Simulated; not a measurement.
## CH3 on Au(100), bridge start, 2x2 cell: photoemission fingerprints

Aim: how the adsorbate changes the work function, the valence spectrum and the core levels in CH3 on Au(100), bridge start, 2x2 cell. Spin–orbit coupling is left out of the bands throughout.

Method: DFT, PBE, plane-wave PAW, scalar-relativistic; PAW set soft_1.

## (1) The starting structure

The cell holds 5 atoms: 5 Au. Its edges and angles: a = 2.942 Å, b = 2.942 Å, c = 23.320 Å, α = 90.0°, β = 90.0°, γ = 90.0°. It derives from Au. Vacuum lies along c.

As a file:

```cif
data_structure
_symmetry_space_group_name_H-M 'P 1'
_symmetry_Int_Tables_number 1
_cell_length_a 2.9416
_cell_length_b 2.9416
_cell_length_c 23.3200
_cell_angle_alpha 90.000
_cell_angle_beta 90.000
_cell_angle_gamma 90.000
_cell_volume 201.78
loop_
_atom_site_label
_atom_site_type_symbol
_atom_site_fract_x
_atom_site_fract_y
_atom_site_fract_z
_atom_site_occupancy
Au1 Au 0.00000 0.00000 0.67839 1
Au2 Au 0.50000 0.50000 0.58919 1
Au3 Au 0.00000 0.00000 0.50000 1
Au4 Au 0.50000 0.50000 0.41081 1
Au5 Au 0.00000 0.00000 0.32161 1
```

## (2) The clean face

The clean face is the reference for what the added atoms change.

The input, input.yaml:

```yaml
crystal:
  lattice:
    - [2.9415642097, 0.0, 0.0]
    - [0.0, 2.9415642097, 0.0]
    - [0.0, 0.0, 23.32]
  atoms:
    - { symbol: Au, position: [0.0, 0.0, 0.67838765] }
    - { symbol: Au, position: [0.5, 0.5, 0.589193825] }
    - { symbol: Au, position: [0.0, 0.0, 0.5] }
    - { symbol: Au, position: [0.5, 0.5, 0.410806175] }
    - { symbol: Au, position: [0.0, 0.0, 0.32161235] }
kpoints:
  mp_grid: { grid: [14, 14, 1] }
scf:
  occupations: { method: fermi_dirac, width: 0.05 }
  n_extra_bands: 12
hamiltonian:
  xc: pbe
  pseudopotentials: { kind: paw, paw: { folder: soft_1 } }
output:
  forces: true
  write_potential: true
  volumetric_format: []
  dos:
    projected: true
    de: 0.05
    e_range: [-30, 12]
    method: { smearing: { sigma: 0.1, scheme: gaussian } }
efield:
  axis: 3
  dipole_correction: true
relax:
  f_tol: 0.03
  max_steps: 50
  constraints: [{ sites: [2, 3, 4] }]
```

Launch:

```sh
> dft run input.yaml --threads 8 --pin off --max-ram 40960MiB --backend cuda --events-out ev --progress --plain --runs-dir out
```

Numbers of over 12 decimals in the logs are rounded to 6 here.

Log:

```text
The last accepted step is kept in <dir> (removed where the run ends without a failure and the disk answers)
scf.n_extra_bands = 12 over 48 filled bands (N_el = 95.0): the run solves 60 bands
Engine: dft, aarch64-unknown-linux-gnu
Pseudopotentials: kind: paw
Pseudopotential: Au, paw, valence charge 19, recommended cutoff 420 eV (normal), soft_1/Au.paw
Functional definition: PBE
  parameter kappa = 0.804
  parameter beta = 0.066725
  exchange = pbe_x(kappa = kappa, mu = beta*pi^2/3)
  correlation = pbe_c(beta = beta)
[...]
Crystal: 5 atoms, lattice volume = 201.783 Å³
Basis set: ecut = 420 eV, 3857 PW (Γ), exchange–correlation on 40×40×320 points (8 copies of the dense FFT grid, shifted against one another)
Bands: 60, of which v1, the nominal top of the filled ones, is band 48 counted from 1 (47 counted from 0)
Symmetry: 8 space group operations
k-points: 36 of 196
Non-local potential: Au, projectors of the file, l = 0: 3, l = 1: 2, l = 2: 2, l = 3: 1
PAW form: soft (Blöchl's): semilocal exchange-correlation on the pseudo side does not see the compensation charge
PAW one-centre angular grid: Au, 590 points (default); XC on 64 Gauss nodes
Initial density: superposition of atomic densities (neutral atoms: chi_scale 0, normalization atom)
Initial wavefunctions: pseudopotential atomic-orbital guess
[...]
Functional: x = pbe(κ = 0.804, μ = 0.219515), c = pbe(β = 0.066725)
SCF iter   1: F=—  HF=-65756.256077 eV  |F-HF|=—  |Δ(HF+E_count)|=         —  Δρ=4.18e-2  dr2=4.54e0  ethr=3.10e-3  p=0.000 e·Å  D=5.59e-14 V/Å  ΔV_dip=-0.00 eV  dr2_dipole=1.55e-8  V_vac-E_F(+/−)=4.29/4.29 eV  ⟨swp⟩=7.2  Hψ=8983  notcnv=0  defer=44
efield: sawtooth ramp at fractional position 0.9500 (placed from the atoms, in the widest stretch of the axis that holds none; the zero of the levels goes with the place), width 0.1000; the density the first Hamiltonian is built on has a dipole p = 0.000 e·Å; the dipole correction subtracts the counter field D = 5.59e-14 V/Å, which shifts the + side's vacuum level by -0.00 eV against the − side's; the planar-averaged density in the ramp window peaks in size at 9.7e-6 e/Å³
preconditioner: auto → LDOS  [metal: Δε(μ)=0.027 eV  Ē_g=9.227 eV  σ=0.050 eV  W_gap=0.13  n_scr=52 (ndim 8)  ℏωp=19.4 eV  f_vac=0.510  D(μ)=2.22/eV (n_scr^D=10)  β→1.0]
SCF iter   2: F=—  HF=-65756.132682 eV  |F-HF|=—  |Δ(HF+E_count)|=   1.23e-1  Δρ=4.12e-2  dr2=3.43e0  ethr=3.10e-3  p=-0.000 e·Å  D=-4.49e-6 V/Å  ΔV_dip=0.00 eV  dr2_dipole=6.81e-10  V_vac-E_F(+/−)=4.91/4.91 eV  ⟨swp⟩=2.9  Hψ=4626  notcnv=0  defer=188
[...]
SCF iter   7: F=-65755.099280 eV  HF=-65755.099280 eV  |F-HF|=5.60e-7  |Δ(HF+E_count)|=   2.49e-6  Δρ=2.23e-5  dr2=1.47e-6  ethr=2.04e-8  p=0.000 e·Å  D=4.89e-8 V/Å  ΔV_dip=-0.00 eV  dr2_dipole=1.61e-13  V_vac-E_F(+/−)=5.07/5.07 eV  ⟨swp⟩=18.2  Hψ=21729  notcnv=0
SCF 1 converged in 7 iterations: F = -65755.099280 eV  dr2 = 1.47e-6
  greatest PAW one-centre occupation: 1.000 electrons in one spin orbital (limit 2), on the Au atom at site 2 (counted from 0), in its partial waves of l = 0
relax step   1: F+E_penalty+E_count = -65755.09927976 eV  Δ(F+E_penalty+E_count) = +0.000e0 eV  max|allowed force component| = 1.363e-1 eV/Å  Δτ_max = 0.0000 Å  (7 SCF iters, dr2 threshold 2.25e-5 eV, accepted)
[...]
iter 1 solved again at ethr=2.02e-5 eV; its pass at ethr=3.10e-3 eV (dr2=1.92e-2 eV) is discarded
SCF iter   1: F=—  HF=-65755.101266 eV  |F-HF|=—  |Δ(HF+E_count)|=         —  Δρ=2.11e-3  dr2=1.34e-2  ethr=2.02e-5  p=-0.000 e·Å  D=-2.32e-6 V/Å  ΔV_dip=0.00 eV  dr2_dipole=1.66e-3  V_vac-E_F(+/−)=5.04/5.04 eV  ⟨swp⟩=2.0  Hψ=7369  notcnv=0  defer=200
efield: sawtooth ramp at fractional position 0.9500 (handed on by an earlier solve), width 0.1000; the density the first Hamiltonian is built on has a dipole p = -0.000 e·Å; the dipole correction subtracts the counter field D = -2.32e-6 V/Å, which shifts the + side's vacuum level by +0.00 eV against the − side's; the planar-averaged density in the ramp window peaks in size at 8.1e-6 e/Å³
preconditioner: auto → LDOS  [metal: Δε(μ)=0.021 eV  Ē_g=9.777 eV  σ=0.050 eV  W_gap=0.10  n_scr=52 (ndim 8)  ℏωp=19.4 eV  f_vac=0.511  D(μ)=1.80/eV (n_scr^D=8)  β→1.0]
[...]
SCF 2 converged in 6 iterations: F = -65755.100673 eV  dr2 = 1.54e-7
relax step   2: F+E_penalty+E_count = -65755.10067284 eV  Δ(F+E_penalty+E_count) = -1.393e-3 eV  max|allowed force component| = 9.506e-2 eV/Å  Δτ_max = 0.0849 Å  (6 SCF iters, dr2 threshold 1.16e-6 eV, accepted)
[...]
SCF 3 converged in 6 iterations: F = -65755.102147 eV  dr2 = 8.44e-8
[...]
relax step   3: F+E_penalty+E_count = -65755.10214738 eV  Δ(F+E_penalty+E_count) = -1.475e-3 eV  max|allowed force component| = 2.666e-3 eV/Å  Δτ_max = 0.0383 Å  (6 SCF iters, accepted)
[...]
SCF converged after 6 iterations
Free energy (F): -65755.102147 eV
Harris-Foulkes:  -65755.102147 eV  (|F-HF|=3.61e-8)
Internal energy: -65755.087876 eV  (E = F + TS)
E sigma→0 (E₀):  -65755.095012 eV
Entropy (-TS):   -0.014272 eV (-2.854 meV/atom)
Fermi energy:    5.672135 eV
Dipole field:    D = 0.000761 V/Å  (p = 0.000849 e·Å, saw-weighted, corrected)
Work function:   Φ+ = 5.0464 eV   Φ− = 5.0641 eV
Levels:          The Fermi level and band energies are counted from a zero that moves with the ramp; work functions are not
--- Per-component energies (eV) ---
  E_band       = -2410.516767
  E_kinetic    = 2885.959671
  E_local      = -124837.223437  (includes V_loc(G=0)·N_el)
  E_nonlocal   = 491.221494
  E_hartree    = 61167.350823
  E_xc         = -1072.606117
  E_vxc        = -1301.808043  (∫ρ·V_xc dr)
  E_paw        = -48659.331706  (= ΣΔE_a)
  E_vpaw       = -1983.395159  (= ΣTr[D̂ρ^β])
  E_aug_tail   = 0.008257  (compensation charges beyond the density's cutoff)
  E_efield     = 0.000000  (sawtooth field / dipole correction)
  E_vefield    = 0.000791  (∫n·V_field dr)
  E_ewald      = 44269.533139
  E_smearing   = -0.014272  (= −TS)
  E_closure    = -0.000000  (closes the sum)
  Σ components = -65755.102147   (vs F -65755.102147, Δ=0.00e0)
--- Forces (eV/Å), atoms counted from 1 ---
  atom   1  Au     0.00000000     0.00000000    -0.00116356
  atom   2  Au     0.00000000     0.00000000    -0.00266577
  atom   3  Au     0.00000000     0.00000000    -0.03574723
  atom   4  Au    -0.00000000     0.00000000    -0.09693454
  atom   5  Au     0.00000000     0.00000000     0.13647045
  max |Σ_I F_I| component: 4.07e-5 eV/Å
--- Band table (eV; the first three rows and the last of 36) ---
  k-point 0: bands = [... 44 lower, 3.5774, 3.8013, 3.8581, 3.9969, 3.9969, 5.7604, 7.1713, 10.4213, ... 8 higher]
  k-point 1: bands = [... 44 lower, 3.6939, 3.7265, 3.8058, 4.0172, 4.0489, 5.9836, 7.4710, 10.4988, ... 8 higher]
  k-point 2: bands = [... 44 lower, 3.6160, 3.6345, 3.8354, 4.0089, 4.4633, 6.5149, 8.2066, 10.7148, ... 8 higher]
  k-point 35: bands = [... 44 lower, 4.5320, 7.6848, 7.6848, 9.4786, 9.4786, 10.3953, 10.3987, 10.8751, ... 8 higher]
--- Relaxed structure (3 steps of the walk, 3 accepted, 0 SCFs on fresh bases) ---
  F+E_penalty+E_count = -65755.10214738 eV   max|allowed force component| = 2.666e-3 eV/Å
  atoms:
    - { symbol: Au, position: [0, 0.0, 0.676392] }
    - { symbol: Au, position: [0.5, 0.5, 0.588845] }
    - { symbol: Au, position: [0.0, 0.0, 0.5] }
    - { symbol: Au, position: [0.5, 0.5, 0.410806175] }
    - { symbol: Au, position: [0.0, 0.0, 0.32161235] }
```

The job ended after 3.1 s (1 × NVIDIA GB200 with 8 threads of Arm Neoverse V2, shared host; peak memory 1.3 GiB).

The steps of the relaxation:

| step | energy less that of the first step (eV) | largest force component (eV/Å) |
| --- | --- | --- |
| 1 | 0.0000 | 0.1363 |
| 2 | -0.0014 | 0.0951 |
| 3 | -0.0029 | 0.0027 |

The run keeps the 8 symmetry operations that it works with, so distortions that break them were not tested.

The atoms that moved most (Å):

| atom | dx | dy | dz | length |
| --- | --- | --- | --- | --- |
| Au1 | 0.000 | 0.000 | -0.047 | 0.047 |
| Au2 | 0.000 | 0.000 | -0.008 | 0.008 |

Numbers from this step:

```yaml
free_energy: -65755.1021 eV
energy_at_zero_smearing: -65755.0950 eV
smearing_term_ts: 0.01427 eV
fermi_energy: 5.672 eV
symmetry_operations: 8
zero_of_energy: Fermi level
share_of_occupied_states_in_no_projected_shell: 0.0121 of the occupied states in the window
dos_at_the_fermi_level: 1.774 states/eV/cell
work_function_upper_face: 5.045 eV
work_function_lower_face: 5.065 eV
```

The planar mean, electrostatic potential oscillates, so the rows of the table below give means over windows of 2.04 Å about each position, cut where the curve ends. Its maxima inside the range that stand out by 2 % of the span (Å: eV): 8.6: -0.947, 10.6: -0.952, 12.7: -1.04, 14.7: -1.25. Its minima: 7.4: -12.6, 9.6: -13.1, 11.7: -13.1, 13.7: -13.1, 15.7: -12.7.

From the Fermi level. Table of planar mean, electrostatic potential by z; means over each step:

| z (Å) | planar mean, electrostatic potential (eV) |
| --- | --- |
| 1.02 | 5.06 |
| 3.06 | 5.06 |
| 5.10 | 4.87 |
| 7.14 | -6.09 |
| 9.18 | -7.59 |
| 11.22 | -7.64 |
| 13.26 | -7.70 |
| 15.30 | -7.54 |
| 17.34 | 2.80 |
| 19.38 | 5.04 |
| 21.42 | 5.05 |

Recipe: projected DOS times atomic cross section and asymmetry factor (unpolarised light, 54.7° from the beam), occupied states only, Fermi edge at 77 K, a Lorentzian width of 0.1 eV growing by 0.03 eV per eV of binding energy, and a resolution of 0.3 eV. Each atom is damped by exp[−depth/(λ cos θ)], θ = 45° from the normal, λ from the universal curve. Curves are cut 10 eV under the photon energy, above any shell that the free atom's threshold puts out of reach, or at the lower edge of the window: 10.7 eV at 21.2 eV, 10.7 eV at 40.8 eV, 10.7 eV at 1486.7 eV, 10.7 eV at 5950 eV and 10.7 eV at 8047.8 eV. Matrix elements of the solid and inelastic losses aren't modelled, nor non-dipole terms, which matter above 3 keV.

How the area divides among the shells (%):

| shell | 21.2 eV | 40.8 eV | 1486.7 eV | 5950 eV | 8047.8 eV |
| --- | --- | --- | --- | --- | --- |
| Au 6s | 0.3 | 0.0 | 1.2 | 2.9 | 4.0 |
| Au 5d | 99.6 | 99.9 | 98.7 | 97.0 | 95.9 |

At the Fermi level the DOS is 1.77 states/eV a cell.

## (3) Relaxing the atoms

System of this step: H3Au20C. The cell holds 24 atoms: 3 H, 1 C and 20 Au. Cell: a = 5.883 Å, b = 5.883 Å, c = 25.230 Å, α = 90.0°, β = 90.0°, γ = 90.0°. It derives from Au. How the cell was made: adsorbate; added: CH3; site: bridge; coverage 0.25 monolayer; cell: 2x2; on one face. Regions: ad, 4 atoms (3 H and 1 C); L1, 4 atoms (4 Au); L2, 4 atoms (4 Au); L3, 4 atoms (4 Au); rest, 8 atoms (8 Au). Vacuum lies along c.

The cut or typed positions aren't at rest, and spectra shift with geometry, so the relaxation comes first. 12 atoms are held to stand for the bulk. A dipole correction cancels the field between unlike faces.

The input, input.yaml:

```yaml
crystal:
  lattice:
    - [5.8831284195, 0.0, 0.0]
    - [0.0, 5.8831284195, 0.0]
    - [0.0, 0.0, 25.23]
  atoms:
    - { symbol: H, position: [0.427672466, 0.0, 0.702734839] }
    - { symbol: H, position: [0.16564753, 0.151280057, 0.702734839] }
    - { symbol: H, position: [0.165249001, 0.848719943, 0.702734839] }
    - { symbol: C, position: [0.25196619, 0.0, 0.688466112] }
    - { symbol: Au, position: [0.0, 0.0, 0.627031312] }
    - { symbol: Au, position: [0.5, 0.0, 0.627031312] }
    - { symbol: Au, position: [0.0, 0.5, 0.627031312] }
    - { symbol: Au, position: [0.5, 0.5, 0.627031312] }
    - { symbol: Au, position: [0.25, 0.25, 0.544589774] }
    - { symbol: Au, position: [0.75, 0.25, 0.544589774] }
    - { symbol: Au, position: [0.25, 0.75, 0.544589774] }
    - { symbol: Au, position: [0.75, 0.75, 0.544589774] }
    - { symbol: Au, position: [0.0, 0.0, 0.462148236] }
    - { symbol: Au, position: [0.5, 0.0, 0.462148236] }
    - { symbol: Au, position: [0.0, 0.5, 0.462148236] }
    - { symbol: Au, position: [0.5, 0.5, 0.462148236] }
    - { symbol: Au, position: [0.25, 0.25, 0.379706698] }
    - { symbol: Au, position: [0.75, 0.25, 0.379706698] }
    - { symbol: Au, position: [0.25, 0.75, 0.379706698] }
    - { symbol: Au, position: [0.75, 0.75, 0.379706698] }
    - { symbol: Au, position: [0.0, 0.0, 0.297265161] }
    - { symbol: Au, position: [0.5, 0.0, 0.297265161] }
    - { symbol: Au, position: [0.0, 0.5, 0.297265161] }
    - { symbol: Au, position: [0.5, 0.5, 0.297265161] }
kpoints:
  mp_grid: { grid: [6, 6, 1] }
scf:
  occupations: { method: fermi_dirac, width: 0.05 }
  n_extra_bands: 18
hamiltonian:
  xc: pbe
  pseudopotentials: { kind: paw, paw: { folder: soft_1 } }
output:
  forces: true
  write_potential: true
  volumetric_format: []
efield:
  axis: 3
  dipole_correction: true
relax:
  f_tol: 0.03
  max_steps: 45
  constraints: [{ sites: [12, 13, 14, 15, 16, 17, 18, 19, 20, 21, 22, 23] }]
```

Log:

```text
[...]
concurrent solve slots: 7 of 8 are kept, ahead of what memory takes: no pass of the eigensolver takes more rounds on 7
[...]
Crystal: 24 atoms, lattice volume = 873.241 Å³
Basis set: ecut = 420 eV, 17009 PW (Γ), exchange–correlation on 80×80×360 points (8 copies of the dense FFT grid, shifted against one another)
Bands: 212, of which v1, the nominal top of the filled ones, is band 194 counted from 1 (193 counted from 0)
Symmetry: 1 space group operations
[...]
k-points: 20 of 36 (time reversal used)
[...]
SCF iter   1: F=—  HF=-263326.499610 eV  |F-HF|=—  |Δ(HF+E_count)|=         —  Δρ=5.09e-2  dr2=3.30e1  ethr=3.10e-3  p=0.000 e·Å  D=6.56e-6 V/Å  ΔV_dip=-0.00 eV  dr2_dipole=1.80e-1  V_vac-E_F(+/−)=4.31/4.31 eV  ⟨swp⟩=6.0  Hψ=16055  notcnv=0  defer=36
[...]
SCF iter   2: F=—  HF=-263323.768074 eV  |F-HF|=—  |Δ(HF+E_count)|=    2.73e0  Δρ=4.55e-2  dr2=1.91e1  ethr=3.10e-3  p=0.188 e·Å  D=3.90e-2 V/Å  ΔV_dip=-0.98 eV  dr2_dipole=7.12e-1  V_vac-E_F(+/−)=4.21/5.20 eV  ⟨swp⟩=3.4  Hψ=11215  notcnv=0  defer=136
[...]
SCF iter   8: F=-263318.211893 eV  HF=-263318.211892 eV  |F-HF|=1.44e-6  |Δ(HF+E_count)|=   1.60e-5  Δρ=1.76e-5  dr2=2.94e-6  ethr=5.81e-9  p=0.184 e·Å  D=3.81e-2 V/Å  ΔV_dip=-0.96 eV  dr2_dipole=5.14e-7  V_vac-E_F(+/−)=4.13/5.09 eV  ⟨swp⟩=11.9  Hψ=41666  notcnv=0
SCF 1 converged in 8 iterations: F = -263318.211893 eV  dr2 = 2.94e-6
[...]
relax step   1: F+E_penalty+E_count = -263318.21189314 eV  Δ(F+E_penalty+E_count) = +0.000e0 eV  max|allowed force component| = 1.352e0 eV/Å  Δτ_max = 0.0000 Å  (8 SCF iters, dr2 threshold 2.25e-5 eV, accepted)
[...]
SCF 2 converged in 6 iterations: F = -263318.611690 eV  dr2 = 2.83e-5
[...]
relax step   3: F+E_penalty+E_count = -263318.70389540 eV  Δ(F+E_penalty+E_count) = -9.221e-2 eV  max|allowed force component| = 5.120e-1 eV/Å  Δτ_max = 0.1928 Å  (7 SCF iters, dr2 threshold 3.19e-5 eV, accepted)
[...]
SCF 5 converged in 5 iterations: F = -263318.789075 eV  dr2 = 7.01e-6
[...]
relax step   6: F+E_penalty+E_count = -263318.87231708 eV  Δ(F+E_penalty+E_count) = -8.324e-2 eV  max|allowed force component| = 1.134e0 eV/Å  Δτ_max = 0.1952 Å  (6 SCF iters, dr2 threshold 1.00e-4 eV, accepted)
[...]
relax step   9: F+E_penalty+E_count = -263319.05386668 eV  Δ(F+E_penalty+E_count) = -4.474e-2 eV  max|allowed force component| = 1.652e-1 eV/Å  Δτ_max = 0.2000 Å  (6 SCF iters, dr2 threshold 3.20e-5 eV, accepted)
[...]
relax step  12: F+E_penalty+E_count = -263319.12115381 eV  Δ(F+E_penalty+E_count) = -1.586e-2 eV  max|allowed force component| = 1.092e-1 eV/Å  Δτ_max = 0.1947 Å  (8 SCF iters, dr2 threshold 1.53e-6 eV, accepted)
[...]
SCF 14 converged in 7 iterations: F = -263319.132139 eV  dr2 = 7.62e-7
[...]
relax step  15: F+E_penalty+E_count = -263319.13245296 eV  Δ(F+E_penalty+E_count) = -3.137e-4 eV  max|allowed force component| = 2.538e-2 eV/Å  Δτ_max = 0.0212 Å  (5 SCF iters, dr2 threshold 2.11e-6 eV, accepted)
[...]
SCF converged after 4 iterations
[...]
--- Relaxed structure (16 steps of the walk, 16 accepted, 0 SCFs on fresh bases) ---
  F+E_penalty+E_count = -263319.13245369 eV   max|allowed force component| = 2.541e-2 eV/Å
  atoms:
    - { symbol: H, position: [0.170708, -2.7968760198907886e-5, 0.734037] }
    - { symbol: H, position: [-0.095178, 0.153352, 0.732987] }
    - { symbol: H, position: [-0.095220, 0.846664, 0.732986] }
    - { symbol: C, position: [-0.00554171, -3.2401449730149566e-6, 0.720129] }
    - { symbol: Au, position: [0.000967976, 6.940145941520195e-7, 0.636638] }
    - { symbol: Au, position: [0.500708, 7.781903280908178e-8, 0.624117] }
    - { symbol: Au, position: [0.00065848, 0.500000, 0.624136] }
    - { symbol: Au, position: [0.500451, 0.500000, 0.623328] }
    - { symbol: Au, position: [0.246511, 0.246444, 0.544623] }
    - { symbol: Au, position: [0.753894, 0.246635, 0.544593] }
    - { symbol: Au, position: [0.246511, 0.753556, 0.544623] }
    - { symbol: Au, position: [0.753894, 0.753365, 0.544593] }
    - { symbol: Au, position: [0.0, 0.0, 0.462148] }
    - { symbol: Au, position: [0.500000, 0.0, 0.462148] }
    - { symbol: Au, position: [0.0, 0.500000, 0.462148] }
    - { symbol: Au, position: [0.500000, 0.500000, 0.462148] }
    - { symbol: Au, position: [0.250000, 0.250000, 0.379707] }
    - { symbol: Au, position: [0.750000, 0.250000, 0.379707] }
    - { symbol: Au, position: [0.250000, 0.750000, 0.379707] }
    - { symbol: Au, position: [0.750000, 0.750000, 0.379707] }
    - { symbol: Au, position: [0.0, 0.0, 0.297265] }
    - { symbol: Au, position: [0.500000, 0.0, 0.297265] }
    - { symbol: Au, position: [0.0, 0.500000, 0.297265] }
    - { symbol: Au, position: [0.500000, 0.500000, 0.297265] }
```

It took 22 s on 1 × NVIDIA GB200 with 8 threads; peak memory 1.7 GiB.

Relaxation path:

| step | energy less that of the first step (eV) | largest force component (eV/Å) |
| --- | --- | --- |
| 1 | 0.0000 | 1.3520 |
| 2 | -0.3998 | 0.7148 |
| 3 | -0.4920 | 0.5120 |
| 4 | -0.5364 | 0.5469 |
| 5 | -0.5772 | 0.4448 |
| 6 | -0.6604 | 1.1339 |
| 7 | -0.6819 | 1.5730 |
| 8 | -0.7972 | 0.5306 |
| 9 | -0.8420 | 0.1652 |
| 10 | -0.8713 | 0.1420 |
| 11 | -0.8934 | 0.0745 |
| 12 | -0.9093 | 0.1092 |
| 13 | -0.9176 | 0.0699 |
| 14 | -0.9202 | 0.0718 |
| 15 | -0.9206 | 0.0254 |
| 16 | -0.9206 | 0.0254 |

The atoms that moved most (Å):

| atom | dx | dy | dz | length |
| --- | --- | --- | --- | --- |
| H2 | -1.534 | 0.012 | 0.763 | 1.714 |
| C4 | -1.515 | 0.000 | 0.799 | 1.713 |
| H3 | -1.532 | -0.012 | 0.763 | 1.712 |
| H1 | -1.512 | 0.000 | 0.790 | 1.706 |
| Au5 | 0.006 | 0.000 | 0.242 | 0.242 |
| Au8 | 0.003 | 0.000 | -0.093 | 0.093 |
| Au6 | 0.004 | 0.000 | -0.074 | 0.074 |
| Au7 | 0.004 | 0.000 | -0.073 | 0.073 |

This step gave:

- free energy: -263319.1325 eV
- energy at zero smearing: -263319.1020 eV
- smearing term TS: 0.06097 eV
- Fermi energy: 5.118 eV
- symmetry operations: 1
- work function, upper face: 4.697 eV
- work function, lower face: 5.140 eV

The relaxation ends 38 meV an atom lower, with a largest force component of 0.025 eV/Å on the free atoms. Between step 2 and this run (24 atoms) the value for the work function, upper face moves from 5.05 eV to 4.70 eV (-7 %).

(Part 1 of 4 ends here.)

[Logs are printed without paths, hosts, clocks, repeated set-up lines and the standing remarks that a program may print on its own settings, such as how far it seeks lower states.]

[Hosts, paths, dates, database ids (printed as entryN), source tags and the programs' standing remarks are cut or masked in the printed files.]

[Maps of the electrostatic potential energy from the program leave out the sawtooth potential of an applied field or a dipole correction, so their vacuum need not be flat; work functions include it.]
